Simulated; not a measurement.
# What other settings do to the phonons of SbP (model cell, started as zinc blende), part 2 of 2

Aim: a phonon run on SbP (model cell, started as zinc blende) at the usual settings, then tests of other inputs against it.

DFT LDA, scalar-relativistic, plane waves, PAW.

So far, highest frequency on the path or at a solved wavevector (cm⁻¹): step 3 (the dispersion) 256.

The structure was built from a prototype and need not be the compound's stable phase.

### 5. Test: Methfessel-Paxton smearing 0.05 eV

The change under test: Methfessel-Paxton smearing 0.05 eV. Smearing changes how the states near the Fermi level or the gap screen a displacement. Against the base run the input also has a 2×2×2 q mesh.

input.yaml reads:

```yaml
crystal:
  lattice:
    - [0.0, 3.0787780828, 3.0787780828]
    - [3.0787780828, 0.0, 3.0787780828]
    - [3.0787780828, 3.0787780828, 0.0]
  atoms:
    - { symbol: Sb, position: [0.0, 0.0, 0.0] }
    - { symbol: P, position: [0.25, 0.25, 0.25] }
kpoints:
  mp_grid: { grid: [12, 12, 12] }
hamiltonian:
  xc: lda
scf:
  occupations: { method: methfessel_paxton, width: 0.05 }
output:
  eigenvalues: true
phonons:
  method: dfpt
  qmesh: [2, 2, 2]
  temperatures: { t_max: 1000, t_step: 50 }
  qpath:
    path:
      - [[0.0, 0.0, 0.0], [-0.5, -0.5, 0.0], [-0.375, -0.375, 0.25]]
      - [[-0.375, 0.0, 0.375], [0.0, 0.0, 0.0], [0.0, 0.0, 0.5], [-0.5, -0.25, 0.25], [-0.5, -0.5, 0.0]]
    npoints: 10
```

On the command line:

```sh
dft run input.yaml --threads 4 --pin off --max-ram 7168MiB --backend cpu --events-out ev --progress --plain --runs-dir out
```

Numbers of over 12 decimals in the logs are rounded to 6 here.

The log of the run:

```text
[...]
Crystal: 2 atoms, lattice volume = 58.367 Å³
Basis set: ecut = 420 eV, 1139 PW (Γ), exchange–correlation on 60×60×60 points (8 copies of the dense FFT grid, shifted against one another)
Bands: 14, of which v1, the nominal top of the filled ones, is band 10 counted from 1 (9 counted from 0)
Symmetry: 24 space group operations
k-points: 72 of 1728 (time reversal used)
[...]
SCF iter   1: F=—  HF=-7060.773619 eV  |F-HF|=—  |Δ(HF+E_count)|=         —  Δρ=5.95e-3  dr2=1.91e-2  ethr=1.77e-3  ⟨swp⟩=6.3  Hψ=6501  notcnv=0
[...]
SCF iter   8: F=-7060.766583 eV  HF=-7060.766583 eV  |F-HF|=9.09e-12  |Δ(HF+E_count)|=  3.73e-10  S|Δr|=    0.00e0  Δρ=1.21e-7  dr2=4.91e-12  ethr=1.00e-12  ⟨swp⟩=7.5  Hψ=6868  notcnv=0
SCF 1 converged in 8 iterations: F = -7060.766583 eV  dr2 = 4.91e-12
[...]
SCF iter   4: F=-7060.766583 eV  HF=-7060.766583 eV  |F-HF|=5.46e-12  |Δ(HF+E_count)|=  1.27e-11  S|Δr|=    0.00e0  Δρ=1.54e-7  dr2=9.42e-12  ethr=1.00e-12  ⟨swp⟩=2.5  Hψ=3529  notcnv=0
SCF 2 converged in 4 iterations: F = -7060.766583 eV  dr2 = 9.42e-12
[...]
SCF converged after 8 iterations
[...]
Free energy (F): -7060.766583 eV
[...]
Internal energy: -7060.766768 eV  (E = F + TS)
E sigma→0 (E₀):  -7060.766629 eV
Entropy (-TS):   0.000185 eV (0.092 meV/atom)
Fermi energy:    6.732882 eV
[...]
--- Band table (eV; the first three rows and the last of 72) ---
  k-point 0: bands = [... 6 lower, 2.1974, 4.5048, 4.5048, 4.5048, 7.3058, 7.3058, 7.3058, 11.4837]
  k-point 1: bands = [... 6 lower, 1.7737, 4.4137, 4.4137, 4.6728, 7.4378, 7.4392, 7.4392, 11.7991]
  k-point 2: bands = [... 6 lower, 0.8815, 4.1995, 4.1995, 4.7957, 7.7544, 7.7544, 7.9491, 12.5137]
  k-point 71: bands = [... 6 lower, -3.1407, 2.0436, 2.0938, 7.6392, 8.2444, 8.9230, 9.9887, 12.9779]
[...]
ASR residual: 1.775e-5 → 0.000e0 eV/Å²; symmetrization residual: 1.750e-5 eV/Å²
  ASR residual per site (eV/Å²): 1.28e-5 1.77e-5
  Γ frequencies (cm⁻¹): 0.00 0.00 0.00 260.04 260.04 260.04
--- Phonons (arbitrary-q DFPT): 3 irreducible q on the 2×2×2 mesh ---
[...]
interpolated dispersion: 62 rows × 6 modes
[...]
```

Elapsed: 34 s, on 4 threads of Arm Neoverse V2, shared host; peak memory 1.1 GiB.

This step gave:

```yaml
sum_rule_residual_before_enforcement: 1.77e-5 eV/Å²
lowest_frequency_on_the_path: -58.30 cm⁻¹
highest_frequency_on_the_path_or_at_a_solved_wavevector: 260.0 cm⁻¹
highest_optical_mode_at_the_zone_centre_no_lo_to_term: 260.0 cm⁻¹
lowest_optical_zone_centre_mode: 260.0 cm⁻¹
lowest_mode_on_the_q_mesh_acoustic_modes_at_gamma_apart: -57 cm⁻¹
```

Frequencies (cm⁻¹) solved at each irreducible wavevector; negative means imaginary. Frequencies by wavevector, by row:

```tsv
q in reciprocal lattice units	star	mode 1	mode 2	mode 3	mode 4	mode 5	mode 6
0 0 0	1	0	0	0	260	260	260
0 0 -0.5	4	-25.9	-25.9	92.3	163.5	193.7	193.7
0 -0.5 -0.5	3	-57	-57	78.5	78.5	91.8	164.8
```

Patterns of degenerate modes are one choice out of their space. Modes at Γ, with each element's share of the kinetic energy:

```tsv
mode	frequency (cm⁻¹)	symmetry	Sb %	P %
1	0.0	acoustic	80	20
2	0.0	acoustic	80	20
3	0.0	acoustic	80	20
4	260.0	T2	20	80
5	260.0	T2	20	80
6	260.0	T2	20	80
```

With Methfessel-Paxton smearing 0.05 eV the modes at Γ move by up to 3.6 cm⁻¹.

### 6. Test: cold smearing 0.2 eV

The change under test: cold smearing 0.2 eV. Smearing changes how the states near the Fermi level or the gap screen a displacement. Against the base run the input also has a 2×2×2 q mesh.

Changes to input.yaml since step 5:

```diff
@@ -13,3 +13,3 @@
 scf:
-  occupations: { method: methfessel_paxton, width: 0.05 }
+  occupations: { method: cold, width: 0.2 }
 output:
```

The log of the run:

```text
[...]
Crystal: 2 atoms, lattice volume = 58.367 Å³
Basis set: ecut = 420 eV, 1139 PW (Γ), exchange–correlation on 60×60×60 points (8 copies of the dense FFT grid, shifted against one another)
Bands: 14, of which v1, the nominal top of the filled ones, is band 10 counted from 1 (9 counted from 0)
Symmetry: 24 space group operations
k-points: 72 of 1728 (time reversal used)
[...]
SCF iter   1: F=—  HF=-7060.768905 eV  |F-HF|=—  |Δ(HF+E_count)|=         —  Δρ=5.89e-3  dr2=1.74e-2  ethr=1.77e-3  ⟨swp⟩=5.4  Hψ=5881  notcnv=0
[...]
SCF iter  10: F=-7060.762397 eV  HF=-7060.762397 eV  |F-HF|=1.82e-12  |Δ(HF+E_count)|=  1.27e-11  S|Δr|=    0.00e0  Δρ=7.91e-8  dr2=8.44e-12  ethr=1.00e-12  ⟨swp⟩=8.4  Hψ=6793  notcnv=0
SCF 1 converged in 10 iterations: F = -7060.762397 eV  dr2 = 8.44e-12
[...]
SCF iter   5: F=-7060.762397 eV  HF=-7060.762397 eV  |F-HF|=1.82e-12  |Δ(HF+E_count)|=  1.09e-11  S|Δr|=    0.00e0  Δρ=6.28e-8  dr2=3.76e-12  ethr=1.00e-12  ⟨swp⟩=3.8  Hψ=3972  notcnv=0
SCF 2 converged in 5 iterations: F = -7060.762397 eV  dr2 = 3.76e-12
[...]
SCF converged after 10 iterations
[...]
Free energy (F): -7060.762397 eV
[...]
Internal energy: -7060.774595 eV  (E = F + TS)
E sigma→0 (E₀):  -7060.766463 eV
Entropy (-TS):   0.012198 eV (6.099 meV/atom)
Fermi energy:    6.724990 eV
[...]
--- Band table (eV; the first three rows and the last of 72) ---
  k-point 0: bands = [... 6 lower, 2.2021, 4.5100, 4.5100, 4.5100, 7.3077, 7.3077, 7.3077, 11.4838]
  k-point 1: bands = [... 6 lower, 1.7783, 4.4187, 4.4187, 4.6776, 7.4400, 7.4412, 7.4412, 11.7992]
  k-point 2: bands = [... 6 lower, 0.8858, 4.2043, 4.2043, 4.7997, 7.7566, 7.7566, 7.9521, 12.5140]
  k-point 71: bands = [... 6 lower, -3.1406, 2.0463, 2.0973, 7.6454, 8.2452, 8.9262, 9.9900, 12.9822]
[...]
ASR residual: 4.423e-5 → 0.000e0 eV/Å²; symmetrization residual: 1.881e-5 eV/Å²
  ASR residual per site (eV/Å²): 1.06e-5 4.42e-5
  Γ frequencies (cm⁻¹): 0.00 0.00 0.00 241.39 241.39 241.39
--- Phonons (arbitrary-q DFPT): 3 irreducible q on the 2×2×2 mesh ---
[...]
interpolated dispersion: 62 rows × 6 modes
[...]
```

Elapsed: 35 s, on 4 threads; peak memory 1.1 GiB; 2.2 min of CPU time.

This step gave:

- sum-rule residual before enforcement: 4.42e-5 eV/Å²
- lowest frequency on the path: -56.06 cm⁻¹
- highest frequency on the path or at a solved wavevector: 241.4 cm⁻¹
- highest optical mode at the zone centre (no LO-TO term): 241.4 cm⁻¹
- lowest optical zone-centre mode: 241.4 cm⁻¹
- lowest mode on the q mesh (acoustic modes at Γ apart): -51.27 cm⁻¹

Frequencies (cm⁻¹) solved at each irreducible wavevector; negative means imaginary. Frequencies by wavevector, by row:

```tsv
q in reciprocal lattice units	star	mode 1	mode 2	mode 3	mode 4	mode 5	mode 6
0 0 0	1	0	0	0	241.4	241.4	241.4
0 0 -0.5	4	-25.8	-25.8	81.8	160	192.7	192.7
0 -0.5 -0.5	3	-51.3	-51.3	85.3	86.7	86.7	153.8
```

Patterns of degenerate modes are one choice out of their space. The modes at Γ (shares of kinetic energy by element, %):

```tsv
mode	frequency (cm⁻¹)	symmetry	Sb %	P %
1	0.0	acoustic	80	20
2	0.0	acoustic	80	20
3	0.0	acoustic	80	20
4	241.4	T2	20	80
5	241.4	T2	20	80
6	241.4	T2	20	80
```

With cold smearing 0.2 eV the modes at Γ move by up to 15.1 cm⁻¹.

For the highest frequency on the path or at a solved wavevector, step 5 gave 260 cm⁻¹; this run, with occupations cold and smearing width 0.2 eV, gives 241 cm⁻¹ (-7 %).

### 7. Outcome

```
highest optical mode at the zone centre (no LO-TO term), base                               : 256 cm⁻¹
lowest optical zone-centre mode, base                                                       : 256 cm⁻¹
highest optical mode at the zone centre (no LO-TO term), Methfessel-Paxton smearing 0.05 eV : 260 cm⁻¹
lowest optical zone-centre mode, Methfessel-Paxton smearing 0.05 eV                         : 260 cm⁻¹
highest optical mode at the zone centre (no LO-TO term), cold smearing 0.2 eV               : 241 cm⁻¹
lowest optical zone-centre mode, cold smearing 0.2 eV                                       : 241 cm⁻¹
```

Of the tests that ran, the largest move (15.1 cm⁻¹) comes with cold smearing 0.2 eV. With a key typed from memory the run was refused at the start: a misspelt key. With Methfessel-Paxton smearing 0.05 eV the modes at Γ move by up to 3.6 cm⁻¹. With cold smearing 0.2 eV the modes at Γ move by up to 15.1 cm⁻¹. The base run itself has imaginary modes: it ran to its end, but the structure is not a minimum. Where the functional closes the gap at Γ, the partly filled states at that one point of a Γ-centred mesh soften the zone-centre modes by up to a few per cent. With no gap, or one that is small against the smearing, the frequencies hang on the k mesh and the smearing, most of all near Kohn anomalies. Spin-orbit coupling is left out, which can matter for the heavy elements here. A phonon run warned that its eigensolver left some bands unconverged in a pass. The starting cell was built on a prototype and not taken from a measurement, so the phase need not exist. These are harmonic frequencies at zero temperature: anharmonic shifts, linewidths and thermal expansion are left out.

[Logs are printed without paths, hosts, clocks, repeated set-up lines and the standing remarks that a program may print on its own settings, such as how far it seeks lower states.]

[Hosts, paths, dates, database ids (printed as entryN), source tags and the programs' standing remarks are cut or masked in the printed files.]
